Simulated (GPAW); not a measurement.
Some values are withheld and marked by numbers in brackets.

```cif
data_rhcl3
_symmetry_space_group_name_H-M 'P 1'
_symmetry_Int_Tables_number 1
_cell_length_a 6.0825
_cell_length_b 6.0825
_cell_length_c 18.6343
_cell_angle_alpha 90.000
_cell_angle_beta 90.000
_cell_angle_gamma 120.000
_cell_volume 597.04
loop_
_atom_site_label
_atom_site_type_symbol
_atom_site_fract_x
_atom_site_fract_y
_atom_site_fract_z
_atom_site_occupancy
Cl1 Cl 0.64613 0.00000 0.42932 1
Cl2 Cl 0.00000 0.64613 0.42932 1
Cl3 Cl 0.35387 0.35387 0.42932 1
Rh4 Rh 0.33333 0.66667 0.50000 1
Rh5 Rh 0.66667 0.33333 0.50000 1
Cl6 Cl 0.35387 0.00000 0.57068 1
Cl7 Cl 0.00000 0.35387 0.57068 1
Cl8 Cl 0.64613 0.64613 0.57068 1
_calc_subject 'RhCl3 monolayer in an electric field'
_calc_method 'GPAW, PAW setups; slab in vacuum (and 2 further levels or steps)'
_calc_program 'GPAW 26.7.0'
_calc_settings_of_one_run 'mode pw, cutoff 400 eV, PBE, k mesh (6, 6), fermi-dirac smearing, smearing width 0.05 eV, nbands 160, dipole on, probe 5.8 Å, vac 8 Å'
_calc_cost '10 runs, 39 min in all on 1 thread of AMD EPYC 9R14 (Zen 4), shared host (the runs of this entry)'
_calc_notes 'This run has no spin polarisation, although Rh can carry a moment. The layer’s cell and atoms come from the relaxation; spin-orbit coupling and temperature are left out.'
_calc_work_function_both_faces_fermi_level_placed_in_the_gap_by_the_smearing '5.80 eV'
_calc_ionisation_energy_from_the_upper_face_highest_filled_level_on_the_mesh '6.58 eV'
_calc_electron_affinity_from_the_upper_face_lowest_empty_kohn_sham_level_on_the_mesh '4.96 eV'
_calc_dipole_along_the_normal '-5.2e-4 e Å'
_calc_induced_dipole_per_field '[1]'
_calc_out_of_plane_polarisability_per_area_alpha_eps_0_a '4.10 Å'
```

Q: Give the missing entries.

[1] induced dipole per field (RhCl3 monolayer): 0.727 e Å per V/Å. The field induces 0.727 e Å per V/Å, a polarisable thickness α/(ε0 A) of 4.10 Å beside 2.63 Å between the outermost nuclei. A perfect conductor would give the distance between its two image planes; a dielectric of thickness t gives t(1 - 1/ε).

[Logs are printed without paths, hosts, clocks, repeated set-up lines and the standing remarks that a program may print on its own settings, such as how far it seeks lower states.]

[Hosts, paths, dates, database ids (printed as entryN), source tags and the programs' standing remarks are cut or masked in the printed files.]
